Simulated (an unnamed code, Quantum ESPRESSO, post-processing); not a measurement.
# Ca(111), 5 layers: capacitance across a vacuum gap, part 3 of 5

Wanted: the capacitance of Ca(111), 5 layers by the effective screening medium.

Quantum ESPRESSO 7.5; plane-wave DFT, PBE, GBRV ultrasoft pseudopotentials; geometry by the unnamed code with PAW datasets.

So far. Step 3 (SCF with pw.x: charge -0.0404 e): Gauss's law asks for a slope of 180.95 q/A = -0.542 eV/Å in the gap; the run gives -0.540. Step 4 (Ground state: charge -0.0202 e): The electrode's potential over the Fermi level goes from 0.702 to 1.776 eV, the far face's from 2.986 to 2.985 eV.

### Step 5. Self-consistent run

Contents of q2.in:

```
&control
  prefix = 'q2'
  outdir = './out'
  pseudo_dir = './pseudo'
  calculation = 'scf'
  tprnfor = .true.
/
&system
  ibrav = 0
  nat = 5
  ntyp = 1
  ecutwfc = 40
  ecutrho = 200
  occupations = 'smearing'
  smearing = 'mv'
  degauss = 0.02
  assume_isolated = 'esm'
  esm_bc = 'bc3'
  tot_charge = 0.0
/
&electrons
  conv_thr = 1e-08
  mixing_beta = 0.4
  electron_maxstep = 120
  mixing_mode = 'local-TF'
  startingpot = 'file'
/
ATOMIC_SPECIES
  Ca  40.0780  ca_pbe_v1.uspp.F.UPF
CELL_PARAMETERS angstrom
  3.94565583902055 0.00000000000000 0.00000000000000
  1.97282791951028 3.41703819118220 0.00000000000000
  0.00000000000000 0.00000000000000 27.88645800830000
ATOMIC_POSITIONS crystal
  Ca  0.666666666667 0.666666666667 -0.210605955504
  Ca  0.000000000000 0.000000000000 -0.095079828104
  Ca  0.333333333333 0.333333333333 0.020446299396
  Ca  0.666666666667 0.666666666667 0.134705246001
  Ca  0.000000000000 -0.000000000000 0.246465654850
K_POINTS automatic
  6 6 1 0 0 0
```

Command:

```sh
$ cp -r out/q1.save out/q2.save
$ OMP_NUM_THREADS=1 mpirun -n 4 pw.x -nk 2 -in q2.in > q2.out
```

Output:

```text
[banner, memory and clock lines left out]
Program PWSCF v.7.5 starts
[...]
Message from routine setup:
[...]
number of electrons       =        50.00
     number of Kohn-Sham states=           30
     kinetic-energy cutoff     =      40.0000  Ry
     charge density cutoff     =     200.0000  Ry
[...]
number of k points=     7  Marzari-Vanderbilt smearing, width (Ry)=  0.0200
[...]
Dense  grid:   121185 G-vectors     FFT dimensions: (  36,  36, 240)
[...]
The initial density is read from file :
[...]
negative rho (up, down):  4.587E-06 0.000E+00
     Starting wfcs are   50 randomized atomic wfcs
[...]
negative rho (up, down):  4.656E-04 0.000E+00
[...]
estimated scf accuracy    <       5.70779093 Ry
[...]
negative rho (up, down):  2.226E-04 0.000E+00
[...]
estimated scf accuracy    <       0.99796163 Ry
[...]
estimated scf accuracy    <       0.41214465 Ry
[...]
estimated scf accuracy    <       0.25201014 Ry
[...]
estimated scf accuracy    <       7.44398595 Ry
[...]
estimated scf accuracy    <       0.33403705 Ry
[...]
estimated scf accuracy    <       0.16556738 Ry
[...]
estimated scf accuracy    <       0.01931062 Ry
[...]
estimated scf accuracy    <       0.35401895 Ry
[...]
estimated scf accuracy    <       1.05897167 Ry
[...]
estimated scf accuracy    <       1.64635157 Ry
[...]
estimated scf accuracy    <       0.88350352 Ry
[...]
estimated scf accuracy    <       0.80282297 Ry
[...]
estimated scf accuracy    <       0.03768692 Ry
[...]
estimated scf accuracy    <       0.01253416 Ry
[...]
estimated scf accuracy    <       0.01513438 Ry
[...]
estimated scf accuracy    <       0.01545970 Ry
[...]
estimated scf accuracy    <       0.00076488 Ry
[...]
estimated scf accuracy    <       0.00236313 Ry
[...]
estimated scf accuracy    <       0.00259568 Ry
[...]
estimated scf accuracy    <       0.00904568 Ry
[...]
estimated scf accuracy    <       0.00951677 Ry
[...]
estimated scf accuracy    <       0.00856931 Ry
[...]
estimated scf accuracy    <       0.00447206 Ry
[...]
estimated scf accuracy    <       0.00415249 Ry
[...]
estimated scf accuracy    <       0.00411557 Ry
[...]
negative rho (up, down):  4.607E-06 0.000E+00
[...]
estimated scf accuracy    <       0.00410261 Ry
[...]
estimated scf accuracy    <       0.00126243 Ry
[...]
estimated scf accuracy    <       0.00022091 Ry
[...]
estimated scf accuracy    <       0.00001487 Ry
[...]
estimated scf accuracy    <       0.00000463 Ry
[...]
negative rho (up, down):  3.779E-08 0.000E+00
[...]
estimated scf accuracy    <       0.00000750 Ry
[...]
negative rho (up, down):  5.046E-07 0.000E+00
[...]
estimated scf accuracy    <       0.00000162 Ry
[...]
negative rho (up, down):  1.158E-06 0.000E+00
[...]
estimated scf accuracy    <       0.00000052 Ry
[...]
negative rho (up, down):  1.177E-06 0.000E+00
[...]
estimated scf accuracy    <       0.00000014 Ry
[...]
negative rho (up, down):  5.423E-06 0.000E+00
[...]
estimated scf accuracy    <       0.00000009 Ry
[...]
negative rho (up, down):  6.965E-06 0.000E+00
[...]
estimated scf accuracy    <       0.00000012 Ry
[...]
negative rho (up, down):  7.604E-06 0.000E+00
[...]
estimated scf accuracy    <       0.00000001 Ry
[...]
negative rho (up, down):  7.497E-06 0.000E+00
[...]
estimated scf accuracy    <       0.00000001 Ry
[...]
negative rho (up, down):  7.933E-06 0.000E+00
[...]
the Fermi energy is    -2.9513 ev
!    total energy              =    -374.56669027 Ry
     estimated scf accuracy    <          8.2E-09 Ry
     smearing contrib. (-TS)   =      -0.00549019 Ry
     internal energy E=F+TS    =    -374.56120008 Ry
[...]
one-electron contribution =  -26810.51721895 Ry
     hartree contribution      =   13391.95204571 Ry
     xc contribution           =     -58.79740359 Ry
     ewald contribution        =   13102.80137676 Ry
     convergence has been achieved in  40 iterations
     negative rho (up, down):  7.933E-06 0.000E+00
[...]
Total force =     0.003497     Total SCF correction =     0.000372
[...]
```

Numbers from this step:

```
Fermi energy                                                   : -2.951 eV
vacuum line at the lower end of the cell, over the Fermi level : 2.981 eV
slope of the potential above                                   : 2.22e-4 eV/Å
vacuum line at the upper end of the cell, over the Fermi level : 2.951 eV
```

The run needed 40 iterations to bring the estimated error under 1e-08 Ry.

The electrode's potential over the Fermi level goes from 1.776 to 2.951 eV, the far face's from 2.985 to 2.981 eV.

### Step 6. Self-consistent run: charge 0.0202 e

q3.in is the input of step 5 with these lines changed:

```diff
@@ -1,3 +1,3 @@
 &control
-  prefix = 'q2'
+  prefix = 'q3'
   outdir = './out'
@@ -18,3 +18,3 @@
   esm_bc = 'bc3'
-  tot_charge = 0.0
+  tot_charge = 0.0202
 /
```

Command:

```sh
$ cp -r out/q2.save out/q3.save
$ OMP_NUM_THREADS=1 mpirun -n 4 pw.x -nk 2 -in q3.in > q3.out
```

Output:

```text
[banner, memory and clock lines left out]
Program PWSCF v.7.5 starts
[...]
Message from routine setup:
[...]
number of electrons       =        49.98
     number of Kohn-Sham states=           30
     kinetic-energy cutoff     =      40.0000  Ry
     charge density cutoff     =     200.0000  Ry
[...]
number of k points=     7  Marzari-Vanderbilt smearing, width (Ry)=  0.0200
[...]
Dense  grid:   121185 G-vectors     FFT dimensions: (  36,  36, 240)
[...]
The initial density is read from file :
[...]
negative rho (up, down):  7.930E-06 0.000E+00
     Starting wfcs are   50 randomized atomic wfcs
[...]
negative rho (up, down):  4.168E-04 0.000E+00
[...]
estimated scf accuracy    <       5.62734904 Ry
[...]
negative rho (up, down):  2.579E-04 0.000E+00
[...]
estimated scf accuracy    <       0.93629304 Ry
[...]
estimated scf accuracy    <       0.37457733 Ry
[...]
estimated scf accuracy    <       0.21757430 Ry
[...]
estimated scf accuracy    <       4.04903077 Ry
[...]
estimated scf accuracy    <       0.39420012 Ry
[...]
estimated scf accuracy    <       0.01395529 Ry
[...]
estimated scf accuracy    <       0.29337683 Ry
[...]
estimated scf accuracy    <       0.72870315 Ry
[...]
estimated scf accuracy    <       0.78014438 Ry
[...]
estimated scf accuracy    <       0.73782465 Ry
[...]
estimated scf accuracy    <       0.61892673 Ry
[...]
estimated scf accuracy    <       0.63060536 Ry
[...]
estimated scf accuracy    <       0.01457792 Ry
[...]
estimated scf accuracy    <       0.02249681 Ry
[...]
estimated scf accuracy    <       0.00459693 Ry
[...]
estimated scf accuracy    <       0.01604444 Ry
[...]
estimated scf accuracy    <       0.00279214 Ry
[...]
estimated scf accuracy    <       0.01291740 Ry
[...]
estimated scf accuracy    <       0.00126043 Ry
[...]
estimated scf accuracy    <       0.00158401 Ry
[...]
estimated scf accuracy    <       0.00041734 Ry
[...]
estimated scf accuracy    <       0.00030824 Ry
[...]
estimated scf accuracy    <       0.00011890 Ry
[...]
estimated scf accuracy    <       0.00016638 Ry
[...]
estimated scf accuracy    <       0.00006551 Ry
[...]
estimated scf accuracy    <       0.00002955 Ry
[...]
negative rho (up, down):  1.545E-08 0.000E+00
[...]
estimated scf accuracy    <       0.00003220 Ry
[...]
negative rho (up, down):  9.706E-07 0.000E+00
[...]
estimated scf accuracy    <       0.00001171 Ry
[...]
negative rho (up, down):  4.784E-06 0.000E+00
[...]
estimated scf accuracy    <       0.00000074 Ry
[...]
negative rho (up, down):  5.299E-06 0.000E+00
[...]
estimated scf accuracy    <       0.00000022 Ry
[...]
negative rho (up, down):  7.958E-06 0.000E+00
[...]
estimated scf accuracy    <       0.00000013 Ry
[...]
negative rho (up, down):  8.416E-06 0.000E+00
[...]
estimated scf accuracy    <       0.00000042 Ry
[...]
negative rho (up, down):  1.063E-05 0.000E+00
[...]
estimated scf accuracy    <       0.00000001 Ry
[...]
negative rho (up, down):  1.013E-05 0.000E+00
[...]
estimated scf accuracy    <       0.00000009 Ry
[...]
negative rho (up, down):  9.768E-06 0.000E+00
[...]
estimated scf accuracy    <       0.00000002 Ry
[...]
negative rho (up, down):  8.998E-06 0.000E+00
[...]
estimated scf accuracy    <       0.00000004 Ry
[...]
negative rho (up, down):  1.104E-05 0.000E+00
[...]
the Fermi energy is    -4.1919 ev
!    total energy              =    -374.56129307 Ry
     estimated scf accuracy    <          4.9E-09 Ry
     smearing contrib. (-TS)   =      -0.00546893 Ry
     internal energy E=F+TS    =    -374.55582414 Ry
[...]
one-electron contribution =  -26805.97587106 Ry
     hartree contribution      =   13387.41159382 Ry
     xc contribution           =     -58.79292367 Ry
     ewald contribution        =   13102.80137676 Ry
     convergence has been achieved in  38 iterations
     negative rho (up, down):  1.104E-05 0.000E+00
[...]
Total force =     0.003491     Total SCF correction =     0.000360
[...]
```

Read from the output:

| Quantity | Value |
| --- | --- |
| Fermi energy | -4.192 eV |
| vacuum line at the lower end of the cell, over the Fermi level | 2.992 eV |
| slope of the potential above | 0.2711 eV/Å |
| vacuum line at the upper end of the cell, over the Fermi level | 4.192 eV |

The electrode's potential over the Fermi level goes from 2.951 to 4.192 eV, the far face's from 2.981 to 2.992 eV.

### Step 7. Self-consistent run: charge 0.0404 e

q4.in is the input of step 6 with these lines changed:

```diff
@@ -1,3 +1,3 @@
 &control
-  prefix = 'q3'
+  prefix = 'q4'
   outdir = './out'
@@ -18,3 +18,3 @@
   esm_bc = 'bc3'
-  tot_charge = 0.0202
+  tot_charge = 0.0404
 /
```

Command:

```sh
$ cp -r out/q3.save out/q4.save
$ OMP_NUM_THREADS=1 mpirun -n 4 pw.x -nk 2 -in q4.in > q4.out
```

Output:

```text
[banner, memory and clock lines left out]
Program PWSCF v.7.5 starts
[...]
Message from routine setup:
[...]
number of electrons       =        49.96
     number of Kohn-Sham states=           30
     kinetic-energy cutoff     =      40.0000  Ry
     charge density cutoff     =     200.0000  Ry
[...]
number of k points=     7  Marzari-Vanderbilt smearing, width (Ry)=  0.0200
[...]
Dense  grid:   121185 G-vectors     FFT dimensions: (  36,  36, 240)
[...]
The initial density is read from file :
[...]
negative rho (up, down):  1.103E-05 0.000E+00
     Starting wfcs are   50 randomized atomic wfcs
[...]
negative rho (up, down):  3.484E-04 0.000E+00
[...]
estimated scf accuracy    <       5.48854960 Ry
[...]
negative rho (up, down):  1.670E-04 0.000E+00
[...]
estimated scf accuracy    <       0.87946123 Ry
[...]
estimated scf accuracy    <       0.33585706 Ry
[...]
estimated scf accuracy    <       0.18758608 Ry
[...]
estimated scf accuracy    <       2.68399991 Ry
[...]
estimated scf accuracy    <       0.49344521 Ry
[...]
estimated scf accuracy    <       0.03828064 Ry
[...]
estimated scf accuracy    <       0.60549163 Ry
[...]
estimated scf accuracy    <       0.46852257 Ry
[...]
estimated scf accuracy    <       0.57450494 Ry
[...]
estimated scf accuracy    <       0.96953953 Ry
[...]
estimated scf accuracy    <       0.75870813 Ry
[...]
negative rho (up, down):  3.173E-08 0.000E+00
[...]
estimated scf accuracy    <       0.00002537 Ry
[...]
negative rho (up, down):  1.257E-06 0.000E+00
[...]
estimated scf accuracy    <       0.00000746 Ry
[...]
negative rho (up, down):  7.274E-06 0.000E+00
[...]
estimated scf accuracy    <       0.00000318 Ry
[...]
negative rho (up, down):  1.396E-05 0.000E+00
[...]
estimated scf accuracy    <       0.00000035 Ry
[...]
negative rho (up, down):  1.244E-05 0.000E+00
[...]
estimated scf accuracy    <       0.00000032 Ry
[...]
negative rho (up, down):  1.391E-05 0.000E+00
[...]
estimated scf accuracy    <       0.00000002 Ry
[...]
negative rho (up, down):  1.385E-05 0.000E+00
[...]
estimated scf accuracy    <       0.00000003 Ry
[...]
negative rho (up, down):  1.309E-05 0.000E+00
[...]
estimated scf accuracy    <       0.00000001 Ry
[...]
negative rho (up, down):  1.521E-05 0.000E+00
[...]
estimated scf accuracy    <       0.00000003 Ry
[...]
negative rho (up, down):  1.379E-05 0.000E+00
[...]
the Fermi energy is    -5.4797 ev
!    total energy              =    -374.55408339 Ry
     estimated scf accuracy    <          4.9E-09 Ry
     smearing contrib. (-TS)   =      -0.00544789 Ry
     internal energy E=F+TS    =    -374.54863550 Ry
[...]
one-electron contribution =  -26801.21824025 Ry
     hartree contribution      =   13382.65630174 Ry
     xc contribution           =     -58.78807375 Ry
     ewald contribution        =   13102.80137676 Ry
     convergence has been achieved in  47 iterations
     negative rho (up, down):  1.379E-05 0.000E+00
[...]
Total force =     0.003460     Total SCF correction =     0.000310
[...]
```

Read from the output:

| Property | Result |
| --- | --- |
| Fermi energy | -5.480 eV |
| vacuum line at the lower end of the cell, over the Fermi level | 2.981 eV |
| slope of the potential above | 0.5420 eV/Å |
| vacuum line at the upper end of the cell, over the Fermi level | 5.480 eV |

The electrode's potential over the Fermi level goes from 4.192 to 5.480 eV, the far face's from 2.992 to 2.981 eV.

### Step 8. Ground state: charge 0.0809 e

q5.in is the input of step 7 with these lines changed:

```diff
@@ -1,3 +1,3 @@
 &control
-  prefix = 'q4'
+  prefix = 'q5'
   outdir = './out'
@@ -18,3 +18,3 @@
   esm_bc = 'bc3'
-  tot_charge = 0.0404
+  tot_charge = 0.0809
 /
```

Command:

```sh
$ cp -r out/q4.save out/q5.save
$ OMP_NUM_THREADS=1 mpirun -n 4 pw.x -nk 2 -in q5.in > q5.out
```

Output:

```text
[banner, memory and clock lines left out]
Program PWSCF v.7.5 starts
[...]
Message from routine setup:
[...]
number of electrons       =        49.92
     number of Kohn-Sham states=           30
     kinetic-energy cutoff     =      40.0000  Ry
     charge density cutoff     =     200.0000  Ry
[...]
number of k points=     7  Marzari-Vanderbilt smearing, width (Ry)=  0.0200
[...]
Dense  grid:   121185 G-vectors     FFT dimensions: (  36,  36, 240)
[...]
The initial density is read from file :
[...]
negative rho (up, down):  1.378E-05 0.000E+00
     Starting wfcs are   50 randomized atomic wfcs
[...]
negative rho (up, down):  4.419E-03 0.000E+00
[...]
estimated scf accuracy    <      19.58129476 Ry
[...]
negative rho (up, down):  3.008E-03 0.000E+00
[...]
estimated scf accuracy    <       4.01021668 Ry
[...]
estimated scf accuracy    <       2.48742867 Ry
[...]
estimated scf accuracy    <       1.54738382 Ry
[...]
negative rho (up, down):  1.229E-04 0.000E+00
[...]
estimated scf accuracy    <      95.49833546 Ry
[...]
negative rho (up, down):  8.016E-04 0.000E+00
[...]
estimated scf accuracy    <      32.32658693 Ry
[...]
negative rho (up, down):  8.452E-04 0.000E+00
[...]
estimated scf accuracy    <      20.91641621 Ry
[...]
negative rho (up, down):  1.308E-03 0.000E+00
[...]
estimated scf accuracy    <      20.40698967 Ry
[...]
negative rho (up, down):  1.498E-03 0.000E+00
[...]
estimated scf accuracy    <      19.51436567 Ry
[...]
negative rho (up, down):  1.332E-03 0.000E+00
[...]
estimated scf accuracy    <      19.28462374 Ry
[...]
negative rho (up, down):  2.037E-03 0.000E+00
[...]
estimated scf accuracy    <      18.76294620 Ry
[...]
negative rho (up, down):  4.611E-04 0.000E+00
[...]
estimated scf accuracy    <      23.92812463 Ry
[...]
negative rho (up, down):  4.098E-08 0.000E+00
[...]
estimated scf accuracy    <       0.00000547 Ry
[...]
negative rho (up, down):  2.792E-07 0.000E+00
[...]
estimated scf accuracy    <       0.00000304 Ry
[...]
negative rho (up, down):  1.436E-06 0.000E+00
[...]
estimated scf accuracy    <       0.00000115 Ry
[...]
negative rho (up, down):  3.439E-06 0.000E+00
[...]
estimated scf accuracy    <       0.00000046 Ry
[...]
negative rho (up, down):  5.335E-06 0.000E+00
[...]
estimated scf accuracy    <       0.00000034 Ry
[...]
negative rho (up, down):  8.134E-06 0.000E+00
[...]
estimated scf accuracy    <       0.00000014 Ry
[...]
negative rho (up, down):  7.599E-06 0.000E+00
[...]
estimated scf accuracy    <       0.00000007 Ry
[...]
negative rho (up, down):  1.367E-05 0.000E+00
[...]
estimated scf accuracy    <       0.00000005 Ry
[...]
negative rho (up, down):  1.498E-05 0.000E+00
[...]
estimated scf accuracy    <       0.00000010 Ry
[...]
negative rho (up, down):  1.796E-05 0.000E+00
[...]
the Fermi energy is    -8.1740 ev
!    total energy              =    -374.53377670 Ry
     estimated scf accuracy    <          6.8E-09 Ry
     smearing contrib. (-TS)   =      -0.00541620 Ry
     internal energy E=F+TS    =    -374.52836051 Ry
[...]
one-electron contribution =  -26791.30876898 Ry
     hartree contribution      =   13372.75652052 Ry
     xc contribution           =     -58.77748881 Ry
     ewald contribution        =   13102.80137676 Ry
     convergence has been achieved in  80 iterations
     negative rho (up, down):  1.796E-05 0.000E+00
[...]
Total force =     0.003653     Total SCF correction =     0.000404
[...]
```

Read from the output:

- Fermi energy: -8.174 eV
- vacuum line at the lower end of the cell, over the Fermi level: 2.977 eV
- slope of the potential above: 1.085 eV/Å
- vacuum line at the upper end of the cell, over the Fermi level: 8.174 eV

The electrode's potential over the Fermi level goes from 5.480 to 8.174 eV, the far face's from 2.981 to 2.977 eV.

Gauss's law asks for a slope of 180.95 q/A = 1.086 eV/Å in the gap; the run gives 1.085.

Each curve counts from the Fermi level of its own run.

The runs together. The potential energy by z:

```csv
z (Å),potential at -0.0404 e (eV),potential at -0.0202 e (eV),potential at 0 e (eV),potential at 0.0202 e (eV),potential at 0.0404 e (eV),potential at 0.0809 e (eV)
-13,2.99,2.98,2.98,2.99,2.98,2.98
-12,2.99,2.98,2.98,2.99,2.98,2.98
-11,2.98,2.98,2.98,2.99,2.98,2.98
-10,2.97,2.97,2.97,2.98,2.97,2.97
-9,2.90,2.90,2.89,2.91,2.89,2.89
-8,2.42,2.42,2.41,2.42,2.41,2.41
-7,-0.0702,-0.0707,-0.0743,-0.0632,-0.0737,-0.0751
-6,-11.1,-11.1,-11.1,-11.1,-11.1,-11.1
-5,-1.02,-1.02,-1.02,-1.01,-1.02,-1.02
-4,1.30,1.30,1.30,1.31,1.30,1.30
-3,-8.26,-8.26,-8.26,-8.25,-8.26,-8.26
-2,-3.47,-3.47,-3.47,-3.47,-3.48,-3.48
-1,1.66,1.66,1.65,1.66,1.65,1.65
0,-4.69,-4.69,-4.70,-4.69,-4.69,-4.69
1,-7.01,-7.01,-7.01,-7.00,-7.01,-7.01
2,1.48,1.47,1.47,1.47,1.46,1.46
3,-2.18,-2.18,-2.18,-2.17,-2.18,-2.17
4,-9.69,-9.69,-9.69,-9.69,-9.69,-9.69
5,0.951,0.943,0.936,0.931,0.924,0.915
6,-1.07,-1.07,-1.07,-1.06,-1.06,-1.04
7,-11.0,-11.0,-11.0,-11.0,-11.0,-11.0
8,-0.0162,-0.0528,-0.0920,-0.131,-0.171,-0.238
9,2.44,2.40,2.39,2.40,2.43,2.56
10,2.62,2.71,2.87,3.06,3.30,3.87
11,2.25,2.55,2.94,3.39,3.88,4.98
12,1.74,2.30,2.95,3.66,4.43,6.06
13,1.21,2.03,2.95,3.94,4.97,7.15
```

### Step 9. Potential against charge, and the capacitance

Numbers from this step:

| Item | Value |
| --- | --- |
| mean capacitance (straight-line fit) | 1.919 μF/cm² |
| effective gap ε₀/C | 4.613 Å |

The electrode's potential less the Fermi level by charge of the slab:

```csv
charge of the slab (1e13 e/cm²),electrode's potential less the Fermi level (eV)
-3.00,0.702
-1.50,1.78
0.00,2.95
1.50,4.19
3.00,5.48
6.00,8.17
```

Table of differential capacitance by charge of the slab:

```csv
charge of the slab (1e13 e/cm²),differential capacitance (μF/cm²)
-2.25,2.24
-0.75,2.04
0.75,1.94
2.25,1.86
4.50,1.79
```

[end of part 3 of 5]

[Logs are printed without paths, hosts, clocks, repeated set-up lines and the standing remarks that a program may print on its own settings, such as how far it seeks lower states.]

[Hosts, paths, dates, database ids (printed as entryN), source tags and the programs' standing remarks are cut or masked in the printed files.]

[Maps of the electrostatic potential energy from the unnamed code leave out the sawtooth potential of an applied field or a dipole correction, so their vacuum need not be flat; planar profiles and work functions include it.]
